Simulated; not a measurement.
# Simulated STM of CN on honeycomb SiC, top site, part 2 of 3

Wanted: filled- and empty-state images of CN on honeycomb SiC, top site.

Plane-wave DFT, PBE-D4, built-in PAW (the session's first sound run).

So far, work function, upper face (eV): step 2 (relaxing the slab) 6.71.

## Step 3: Images and spectra

This step: plane-wave DFT, PBE-D4, built-in PAW; Tersoff-Hamann images.

In the Tersoff-Hamann model the current follows the density of the states between the Fermi level and the bias, at the tip's place. That density is a faint tail, so the mesh is dense, empty bands are added and converged tightly, and narrow windows give the spectrum.

File input.yaml:

```yaml
crystal:
  lattice:
    - [9.3, 0.0, 0.0]
    - [-4.65, 8.0540362552, 0.0]
    - [0.0, 0.0, 21.234799]
  atoms:
    - { symbol: Si, position: [0.1111111111, 0.2222222222, 0.4002863413] }
    - { symbol: Si, position: [0.1122636518, 0.5546355908, 0.3752809239] }
    - { symbol: Si, position: [0.1122636518, 0.8909613943, 0.3752809239] }
    - { symbol: C, position: [0.2220013618, 0.1113319716, 0.3784061289] }
    - { symbol: C, position: [0.2220013618, 0.4440027236, 0.3784061289] }
    - { symbol: C, position: [0.2217914814, 0.7775624074, 0.3713349701] }
    - { symbol: Si, position: [0.442371939, 0.2210696815, 0.3752809239] }
    - { symbol: Si, position: [0.442371939, 0.5546355908, 0.3752809239] }
    - { symbol: Si, position: [0.4444444444, 0.8888888889, 0.3716464225] }
    - { symbol: C, position: [0.555770926, 0.1115418519, 0.3713349701] }
    - { symbol: C, position: [0.5553315004, 0.4443324168, 0.3762531643] }
    - { symbol: C, position: [0.555770926, 0.7775624074, 0.3713349701] }
    - { symbol: Si, position: [0.7786977425, 0.2210696815, 0.3752809239] }
    - { symbol: Si, position: [0.7777777778, 0.5555555556, 0.3765309005] }
    - { symbol: Si, position: [0.7786977425, 0.8909613943, 0.3752809239] }
    - { symbol: C, position: [0.8893306098, 0.1113319716, 0.3784061289] }
    - { symbol: C, position: [0.8890009165, 0.4443324168, 0.3762531643] }
    - { symbol: C, position: [0.8890009165, 0.778001833, 0.3762531643] }
    - { symbol: C, position: [0.1111111111, 0.2222222222, 0.4887312472], spin: 1.0 }
    - { symbol: "N", position: [0.1111111111, 0.2222222222, 0.5436479077] }
magnetization:
  spin_polarized: true
kpoints:
  mp_grid: { grid: [12, 12, 1] }
hamiltonian:
  xc: pbe
  dispersion: d4
scf:
  occupations: { method: fermi_dirac, width: 0.05 }
  convergence: { dr2_threshold: 1.0e-09 }
  n_extra_bands: 30
efield:
  axis: 3
  dipole_correction: true
  ramp_position: 0.97
  ramp_width: 0.06
output:
  band_densities:
    - { e_range: [-0.8, 0] }
    - { e_range: [-2.0, 0] }
    - { e_range: [-3.0, 0] }
    - { e_range: [0, 0.8] }
    - { e_range: [0, 2.0] }
    - { e_range: [0, 3.0] }
    - { e_range: [-3.0, -2.8] }
    - { e_range: [-2.8, -2.6] }
    - { e_range: [-2.6, -2.4] }
    - { e_range: [-2.4, -2.2] }
    - { e_range: [-2.2, -2.0] }
    - { e_range: [-2.0, -1.8] }
    - { e_range: [-1.8, -1.6] }
    - { e_range: [-1.6, -1.4] }
    - { e_range: [-1.4, -1.2] }
    - { e_range: [-1.2, -1.0] }
    - { e_range: [-1.0, -0.8] }
    - { e_range: [-0.8, -0.6] }
    - { e_range: [-0.6, -0.4] }
    - { e_range: [-0.4, -0.2] }
    - { e_range: [-0.2, 0.0] }
    - { e_range: [0.0, 0.2] }
    - { e_range: [0.2, 0.4] }
    - { e_range: [0.4, 0.6] }
    - { e_range: [0.6, 0.8] }
    - { e_range: [0.8, 1.0] }
    - { e_range: [1.0, 1.2] }
    - { e_range: [1.2, 1.4] }
    - { e_range: [1.4, 1.6] }
    - { e_range: [1.6, 1.8] }
    - { e_range: [1.8, 2.0] }
    - { e_range: [2.0, 2.2] }
    - { e_range: [2.2, 2.4] }
    - { e_range: [2.4, 2.6] }
    - { e_range: [2.6, 2.8] }
    - { e_range: [2.8, 3.0] }
  band_residual_tolerance: 0.0001
  dos: { projected: true, e_range: [-5, 4] }
  write_potential: true
  write_density: true
  volumetric_format: npy
```

Run with:

```bash
> dft run input.yaml --threads 4 --pin off --max-ram 6144MiB --backend cpu --events-out ev --progress --plain --runs-dir out
```

Numbers of over 12 decimals in the logs are rounded to 6 here.

The log of the run:

```text
[...]
Crystal: 20 atoms, lattice volume = 1590.540 Å³
Basis set: ecut = 420 eV, 31151 PW (Γ)
Bands: 71, of which v1, the nominal top of the filled ones, is band 41 counted from 1 (40 counted from 0)
Symmetry: 6 space group operations
k-points: 19 of 144 (time reversal used)
[...]
Starting moments: Σ|m| = 1 μB on 1 of 20 sites
[...]
SCF iter   1: F=—  HF=-8635.459010 eV  |F-HF|=—  |Δ(HF+E_count)|=         —  Δρ=3.12e-2 (↑3.01e-2 ↓3.12e-2)  dr2=8.07e1  dr2_m=2.47e-1  M=0.070 μB ∫|m|=0.347 μB  β_m=0.30  ethr=3.10e-3  p=-0.000 e·Å  D=-5.72e-9 V/Å  ΔV_dip=0.00 eV  dr2_dipole=8.41e-2  V_vac-E_F(+/−)=9.64/9.64 eV  ⟨swp⟩=8.8  Hψ=15998  notcnv=0  defer=193
[...]
SCF iter  34: F=-8611.313729 eV  HF=-8611.313729 eV  |F-HF|=5.71e-10  |Δ(HF+E_count)|=   1.70e-9  Δρ=3.49e-8 (↑3.30e-8 ↓3.49e-8)  dr2=9.56e-11  dr2_m=1.84e-12  M=0.000 μB ∫|m|=0.000 μB  ethr=1.00e-12  p=-0.615 e·Å  D=-7.00e-2 V/Å  ΔV_dip=1.49 eV  dr2_dipole=1.35e-13  V_vac-E_F(+/−)=6.72/5.23 eV  ⟨swp⟩=11.7  Hψ=11491  notcnv=0
[...]
SCF 1 converged in 34 iterations: F = -8611.313729 eV  dr2 = 9.56e-11
[...]
at 2 of the mixer's solves, the last at iteration 28, it left a direction of its history that read negative out of its fit and stepped the other way along it
[...]
SCF converged after 34 iterations
Magnetization: 0.0002 μB (40.5001 up, 40.4999 down)
Absolute magnetization: 0.0002 μB (∫|ρ↑−ρ↓|, with the PAW one-centre terms)
[...]
Per-site moments (μB) at R_I (Å): [(5.439295536184163e-8, 0.761337), (-4.704324656270274e-7, 0.732649), (-4.7043246561623575e-7, 0.732649), (1.4290226864333822e-5, 0.732649), (1.429022686433427e-5, 0.732649), (7.29485002296677e-6, 0.739723), (-4.704324656385093e-7, 0.732649), (-4.704324656294839e-7, 0.732649), (-4.5154486196681345e-7, 0.739723), (7.294850022964699e-6, 0.739723), (1.3784217801131918e-5, 0.739035), (7. [...]
Free energy (F): -8611.313729 eV
[...]
Internal energy: -8611.250993 eV  (E = F + TS)
E sigma→0 (E₀):  -8611.282361 eV
Entropy (-TS):   -0.062737 eV (-3.137 meV/atom)
Fermi energy:    -4.115379 eV
Dipole field:    D = -0.069970 V/Å  (p = -0.615030 e·Å, saw-weighted, corrected)
Work function:   Φ+ = 6.7189 eV   Φ− = 5.2331 eV
[...]
--- Band table (eV; the first three rows and the last of 38) ---
  k-point 0 ↑: bands = [... 37 lower, -5.2760, -4.7840, -3.9584, -3.9584, -1.3954, -0.9301, -0.6720, -0.1088, ... 26 higher]
  k-point 1 ↑: bands = [... 37 lower, -5.2881, -4.7583, -3.9892, -3.9771, -1.3762, -0.9355, -0.6528, -0.2048, ... 26 higher]
  k-point 2 ↑: bands = [... 37 lower, -5.3169, -4.6976, -4.0775, -4.0287, -1.3211, -0.9608, -0.5973, -0.4492, ... 26 higher]
  k-point 18 ↓: bands = [... 37 lower, -5.0125, -4.5285, -4.4262, -4.2183, -1.4354, -1.3992, -0.8149, -0.1203, ... 26 higher]
--- Band densities, each state counted as filled ---
  window                                       electrons  max residual (eV)  cut levels
  e_range: [-0.8, 0]                 3.027778 + 3.027778             6.4e-6           0
  e_range: [-2, 0]                   7.972222 + 7.972222             6.4e-6           0
  e_range: [-3, 0]                 16.291667 + 16.291667             6.4e-6           0
  e_range: [0, 0.8]                  0.388889 + 0.388889             6.3e-6           0
  e_range: [0, 2]                    0.388889 + 0.388889             6.3e-6           0
  e_range: [0, 3]                    1.777778 + 1.777778             1.6e-5           0
  e_range: [-3, -2.8]                1.909722 + 1.909722             2.9e-6           0
  e_range: [-2.8, -2.6]              1.152778 + 1.152778             3.1e-6           0
  e_range: [-2.6, -2.4]              1.604167 + 1.604167             3.5e-6           0
  e_range: [-2.4, -2.2]              1.937500 + 1.937500             3.2e-6           0
  e_range: [-2.2, -2]                1.715278 + 1.715278             2.7e-6           0
  e_range: [-2, -1.8]                0.937500 + 0.937500             3.3e-6           0
  e_range: [-1.8, -1.6]              1.097222 + 1.097222             3.1e-6           0
  e_range: [-1.6, -1.4]              1.187500 + 1.187500             2.8e-6           0
  e_range: [-1.4, -1.2]              0.430556 + 0.430556             2.6e-6           0
  e_range: [-1.2, -1]                0.777778 + 0.777778             2.6e-6           0
  e_range: [-1, -0.8]                0.513889 + 0.513889             2.8e-6           0
  e_range: [-0.8, -0.6]              0.506944 + 0.506944             2.7e-6           0
  e_range: [-0.6, -0.4]              1.055556 + 1.055556             3.0e-6           0
  e_range: [-0.4, -0.2]              0.472222 + 0.472222             2.3e-6           0
  e_range: [-0.2, 0]                 0.993056 + 0.993056             6.4e-6           0
  e_range: [0, 0.2]                  0.388889 + 0.388889             6.3e-6           0
  e_range: [0.2, 0.4]                0.000000 + 0.000000                  -           0
  e_range: [0.4, 0.6]                0.000000 + 0.000000                  -           0
  e_range: [0.6, 0.8]                0.000000 + 0.000000                  -           0
  e_range: [0.8, 1]                  0.000000 + 0.000000                  -           0
  e_range: [1, 1.2]                  0.000000 + 0.000000                  -           0
  e_range: [1.2, 1.4]                0.000000 + 0.000000                  -           0
  e_range: [1.4, 1.6]                0.000000 + 0.000000                  -           0
  e_range: [1.6, 1.8]                0.000000 + 0.000000                  -           0
  e_range: [1.8, 2]                  0.000000 + 0.000000                  -           0
  e_range: [2, 2.2]                  0.000000 + 0.000000                  -           0
  e_range: [2.2, 2.4]                0.000000 + 0.000000                  -           0
  e_range: [2.4, 2.6]                0.000000 + 0.000000                  -           0
  e_range: [2.6, 2.8]                0.638889 + 0.638889             1.4e-5           0
  e_range: [2.8, 3]                  0.750000 + 0.750000             1.6e-5           0
```

It took 8 min on 4 threads of Arm Neoverse V1, shared host; peak memory 5.9 GiB; 32 min of CPU time.

In the SCF lines HF is the Harris–Foulkes energy and dr2 the Hartree energy of the density residual, in eV; the loop may stop once dr2 is under the threshold and the program's other checks hold. Hψ counts applications of the Hamiltonian.

Numbers from this step:

| Item | Value |
| --- | --- |
| energy at zero smearing | -8611.2824 eV |
| work function, upper face | 6.719 eV |
| work function, lower face | 5.233 eV |
| dipole along the normal | -0.6150 e·Å |
| decay constant at -0.8 V | 1.476 Å⁻¹ |
| decay constant at -2 V | 1.553 Å⁻¹ |
| decay constant at -3 V | 1.645 Å⁻¹ |
| decay constant at +0.8 V | 1.468 Å⁻¹ |
| decay constant at +2 V | 1.468 Å⁻¹ |
| decay constant at +3 V | 1.237 Å⁻¹ |
| step between the vacuum levels | 1.486 eV |

Tip height over the top atom over a1 and a2. Constant current at the density 4.552e-11 e/Å^3, sample bias +0.8 V.

Values in Å, 12 rows by 16 columns, each cell a mean:
```
5.24 5.18 5.06 4.86 4.60 4.18 3.61 2.92 3.18 3.84 4.34 4.71 4.93 5.11 5.21 5.25
4.94 4.83 4.63 4.32 3.95 3.39 2.64 2.28 3.18 3.75 4.21 4.56 4.77 4.91 4.98 4.97
4.46 4.26 3.95 3.64 3.46 3.38 3.31 3.29 3.35 3.55 3.93 4.27 4.47 4.59 4.61 4.55
3.82 3.70 3.74 3.91 4.06 4.14 4.13 4.04 3.82 3.62 3.63 3.85 4.02 4.09 4.05 3.92
3.92 4.19 4.43 4.59 4.67 4.68 4.63 4.52 4.29 4.01 3.68 3.39 3.25 3.36 3.53 3.74
4.58 4.78 4.93 5.03 5.06 5.03 4.94 4.81 4.57 4.29 3.86 3.14 2.71 3.50 4.06 4.40
5.03 5.17 5.27 5.31 5.31 5.24 5.12 4.96 4.68 4.35 3.87 3.41 3.72 4.28 4.64 4.89
5.29 5.40 5.46 5.47 5.43 5.33 5.17 4.97 4.63 4.23 3.71 3.78 4.27 4.71 4.99 5.19
5.45 5.52 5.55 5.52 5.45 5.31 5.11 4.86 4.42 3.91 3.69 4.20 4.63 4.98 5.22 5.37
5.52 5.56 5.55 5.48 5.38 5.19 4.93 4.61 4.04 3.62 3.94 4.51 4.86 5.15 5.34 5.46
5.49 5.50 5.46 5.35 5.20 4.95 4.62 4.20 3.57 3.64 4.21 4.68 4.98 5.22 5.37 5.46
5.38 5.35 5.26 5.10 4.90 4.57 4.13 3.56 3.26 3.80 4.34 4.74 4.99 5.19 5.31 5.37
```
Columns: a1 from 0 to 0.984; rows upwards: a2 from 0 to 0.984.

Tip height over the top atom over a1 and a2. Constant current at the density 1.082e-09 e/Å^3, sample bias +3 V, tip polarisation 0.4 along the up spin.

Ten even steps from '0' (3.75 Å) to '9' (5.27 Å):
```
9999998764224678999999
9999887642024678899999
9888775420024577888999
8877654310134567788888
7776554333345567777777
6666555555555666666666
6666666666666666666666
5667777777776655555555
6677888888776655555556
7788999998877655545566
7899999999877655555667
8999999999887655556678
9999999999887655566789
9999999999887655667899
9988889999877656678999
9877789999876666789999
8766789999876667889999
8767899998766667899999
8888999998765567899998
9899999987655578999999
9999999876544578999999
9999998764334678999999
```
Columns: a1 from 0 to 0.984; rows upwards: a2 from 0 to 0.984.

Tip height over the top atom over a1 and a2. Constant current at the density 9.321e-10 e/Å^3, sample bias -0.8 V.

Ten even steps from '_' (3.34 Å) to '@' (5.61 Å):
```
%%%%%%####**++==::..____..::==++**####%%%%%%
######****++==::..______..::==++****########
##****++==--::..________..::--==++****######
**++++==--::..__________..::--==++++********
====----::......____......::----====++++++==
----::::....::::::::::....::::------====----
::::::::::------------::::::::::::::::::::::
::::----==============----::::..............
::--==++++++++++++++++==--::::..______....::
====++**************++====--::..______..::--
++****############****++==--::..____..::==++
**####%%%%%%%%%%####**++==--::......--==++**
##%%%%%%%%%%%%%%%%##**++==--::....::==++**##
%%%%@@@@@@@@@@%%%%##**++==--::..::==++**##%%
%%@@@@@@@@@@@@%%%%##**++==::::::--==**####%%
@@@@@@@@@@@@@@%%%%##**==--::::--==++**##%%@@
@@@@@@@@@@@@@@%%##**++==--::::--++**##%%%%@@
@@@@@@@@@@@@%%%%##**==--::::--==++**##%%@@@@
@@@@@@@@@@%%%%##**++==::..::--==**##%%%%@@@@
@@@@@@@@%%%%##**++==--....::--++**##%%%%@@@@
@@@@@@%%%%##**++==--......::==++**##%%%%%%@@
%%%%%%%%##**++==--..____..::==++**####%%%%%%
```
Columns: a1 from 0 to 0.984; rows upwards: a2 from 0 to 0.984.

Tip height over the top atom over a1 and a2. Constant current at the density 9.175e-09 e/Å^3, sample bias -3 V, tip polarisation 0.4 along the up spin.

Ten even steps from '0' (2.92 Å) to '9' (5.59 Å):
```
8888766432002346678888
8777654320002345677788
7766543200002345667777
6654431100011344566666
5443211111111234455555
3322222222222223344444
2222334444332222233322
2234455555443221111111
3445666666544321000112
4566777776654321000134
5677788777654321001345
6788888887665321013456
7888998887765321134567
8899999887764321345678
8999999887654322456788
9999999887654223467889
9999999877643224567899
9999998876542235678899
9999998765432245678899
9999987765321345678899
9998877653212346678899
8888776542102346678888
```
Columns: a1 from 0 to 0.984; rows upwards: a2 from 0 to 0.984.

Density over a1 and a2. Constant height 5 Å over the top atom, sample bias -0.8 V.

Values in units of 1e-9 e/Å³, 12 rows by 16 columns, each cell a mean:
```
1.7 1.5 1.0 0.6 0.3 0.1 0.1 0.0 0.0 0.1 0.2 0.4 0.7 1.2 1.6 1.8
0.7 0.5 0.3 0.2 0.1 0.1 0.0 0.0 0.0 0.1 0.1 0.3 0.4 0.6 0.7 0.8
0.2 0.2 0.1 0.1 0.1 0.1 0.0 0.0 0.1 0.1 0.1 0.2 0.2 0.3 0.3 0.3
0.1 0.1 0.1 0.1 0.1 0.1 0.1 0.1 0.1 0.1 0.1 0.1 0.1 0.1 0.1 0.1
0.1 0.2 0.2 0.3 0.4 0.4 0.3 0.3 0.2 0.1 0.1 0.0 0.0 0.0 0.1 0.1
0.3 0.5 0.7 0.9 1.0 0.9 0.7 0.5 0.3 0.1 0.1 0.0 0.0 0.1 0.1 0.2
0.9 1.4 2.0 2.3 2.2 1.8 1.2 0.7 0.3 0.2 0.1 0.0 0.1 0.1 0.3 0.6
2.1 3.2 4.0 4.1 3.5 2.4 1.4 0.7 0.3 0.1 0.1 0.1 0.2 0.4 0.8 1.5
3.8 5.1 5.7 5.0 3.8 2.3 1.2 0.6 0.2 0.1 0.1 0.1 0.3 0.8 1.7 2.9
4.9 5.8 5.7 4.4 2.9 1.5 0.7 0.3 0.1 0.1 0.1 0.3 0.6 1.3 2.5 4.0
4.5 4.6 3.9 2.7 1.6 0.8 0.3 0.1 0.1 0.1 0.1 0.4 0.8 1.7 2.8 3.9
2.8 2.6 2.0 1.2 0.7 0.3 0.1 0.1 0.0 0.1 0.2 0.4 0.8 1.5 2.2 2.7
```
Columns: a1 from 0 to 0.984; rows upwards: a2 from 0 to 0.984.

Local density of states 4 A over the top atom against energy, zero at the Fermi level; values in e/(Å³ eV):

| energy (eV) | mean over the cell | over N (atom 20) | over C (atom 19) |
| --- | --- | --- | --- |
| -2.90 | 5.0e-8 | 4.8e-7 | 4.8e-7 |
| -2.70 | 8.5e-8 | 8.8e-7 | 8.8e-7 |
| -2.50 | 2.0e-7 | 2.1e-6 | 2.1e-6 |
| -2.30 | 4.4e-7 | 4.4e-6 | 4.4e-6 |
| -2.10 | 2.1e-7 | 2.0e-6 | 2.0e-6 |
| -1.90 | 2.1e-8 | 1.6e-7 | 1.6e-7 |
| -1.70 | 6.0e-8 | 5.8e-7 | 5.8e-7 |
| -1.50 | 1.8e-8 | 1.5e-7 | 1.5e-7 |
| -1.30 | 4.1e-9 | 3.6e-8 | 3.6e-8 |
| -1.10 | 1.1e-8 | 1.1e-7 | 1.1e-7 |
| -0.90 | 4.2e-9 | 3.8e-8 | 3.8e-8 |
| -0.70 | 1.2e-8 | 1.1e-7 | 1.1e-7 |
| -0.50 | 2.6e-8 | 2.1e-7 | 2.1e-7 |
| -0.30 | 6.0e-9 | 3.9e-8 | 3.9e-8 |
| -0.10 | 4.2e-8 | 3.8e-7 | 3.8e-7 |
| 0.10 | 4.2e-9 | 2.8e-8 | 2.8e-8 |
| 0.30 | 0 | 0 | 0 |
| 0.50 | 0 | 0 | 0 |
| 0.70 | 0 | 0 | 0 |
| 0.90 | 0 | 0 | 0 |
| 1.10 | 0 | 0 | 0 |
| 1.30 | 0 | 0 | 0 |
| 1.50 | 0 | 0 | 0 |
| 1.70 | 0 | 0 | 0 |
| 1.90 | 0 | 0 | 0 |
| 2.10 | 0 | 0 | 0 |
| 2.30 | 0 | 0 | 0 |
| 2.50 | 0 | 0 | 0 |
| 2.70 | 2.5e-8 | 3.5e-9 | 3.5e-9 |
| 2.90 | 3.1e-8 | 1.1e-8 | 1.1e-8 |

The spin polarisation of the vacuum states at 4 A by energy, zero at the Fermi level:

| energy (eV) | mean over the cell | over N (atom 20) | over C (atom 19) |
| --- | --- | --- | --- |
| -2.90 | -1.8e-5 | -1.8e-5 | -1.8e-5 |
| -2.70 | -1.4e-5 | -1.3e-5 | -1.3e-5 |
| -2.30 | -4.1e-6 | -4.0e-6 | -4.0e-6 |
| -2.10 | 2.0e-5 | 2.2e-5 | 2.2e-5 |
| -1.70 | 2.8e-5 | 3.1e-5 | 3.1e-5 |
| -1.50 | -2.0e-6 | -2.9e-6 | -2.9e-6 |
| -1.30 | -1.6e-5 | -1.8e-5 | -1.8e-5 |
| -0.90 | 1.0e-5 | 1.4e-5 | 1.4e-5 |
| -0.70 | 8.2e-6 | 9.6e-6 | 9.6e-6 |
| -0.50 | 1.1e-5 | 1.6e-5 | 1.6e-5 |
| -0.10 | -7.2e-7 | 1.5e-6 | 1.5e-6 |
| 0.10 | -7.1e-6 | -1.1e-5 | -1.1e-5 |
| 0.50 | - | - | - |
| 0.70 | - | - | - |
| 0.90 | - | - | - |
| 1.30 | - | - | - |
| 1.50 | - | - | - |
| 1.70 | - | - | - |
| 2.10 | - | - | - |
| 2.30 | - | - | - |
| 2.70 | 1.5e-5 | 1.1e-5 | 1.1e-5 |
| 2.90 | 1.6e-5 | 5.2e-5 | 5.2e-5 |

States from 0 to 2 eV. Table of planar mean of the window's density by height over the top atom:

| height over the top atom (Å) | planar mean of the window's density (e/Å³) |
| --- | --- |
| 1.50 | 1.6e-6 |
| 1.75 | 7.2e-7 |
| 2.00 | 3.3e-7 |
| 2.25 | 1.5e-7 |
| 2.50 | 7.2e-8 |
| 2.75 | 3.4e-8 |
| 3.00 | 1.6e-8 |
| 3.25 | 7.6e-9 |
| 3.50 | 3.6e-9 |
| 3.75 | 1.7e-9 |
| 4.00 | 8.3e-10 |
| 4.25 | 4.0e-10 |
| 4.50 | 1.9e-10 |
| 4.75 | 9.4e-11 |
| 5.00 | 4.6e-11 |
| 5.25 | 2.2e-11 |
| 5.50 | 1.1e-11 |
| 5.75 | 5.3e-12 |
| 6.00 | 2.6e-12 |
| 6.25 | 1.3e-12 |
| 6.50 | 6.6e-13 |
| 6.75 | 3.4e-13 |
| 7.00 | 1.9e-13 |
| 7.25 | 1.1e-13 |

Projected DOS per atom over height of the atomic layer and energy from the Fermi level. Layers: Si8C9 Si C N from below.

Values in states/eV, 22 rows by 4 columns, each cell a mean:
```
0.31 0.19 0.14 0.19
0.32 0.07 0.05 0.06
0.43 0.07 0.05 0.10
0.06 0.01 0.01 0.02
0.00 0.00 0.00 0.00
0.00 0.00 0.00 0.00
0.00 0.00 0.00 0.00
0.00 0.00 0.00 0.00
0.00 0.00 0.00 0.00
0.33 0.03 0.16 0.08
0.41 0.01 0.07 0.17
0.28 0.01 0.08 0.06
0.35 0.05 0.05 0.07
0.56 0.17 0.30 0.60
0.55 0.25 0.98 1.81
0.59 0.34 2.20 4.71
0.72 0.34 0.90 1.34
0.63 0.36 0.40 0.39
0.40 0.29 0.14 0.12
0.30 0.28 0.08 0.06
0.30 0.32 0.11 0.07
0.25 0.26 0.12 0.06
```
Columns: height of the atomic layer (Å) from 7.97 to 11.5 (not evenly spaced); rows upwards: energy from the Fermi level (eV) from -4.97 to 3.92.

(Continued in part 3 of 3.)

[Logs are printed without paths, hosts, clocks, repeated set-up lines and the standing remarks that a program may print on its own settings, such as how far it seeks lower states.]

[Hosts, paths, dates, database ids (printed as entryN), source tags and the programs' standing remarks are cut or masked in the printed files.]
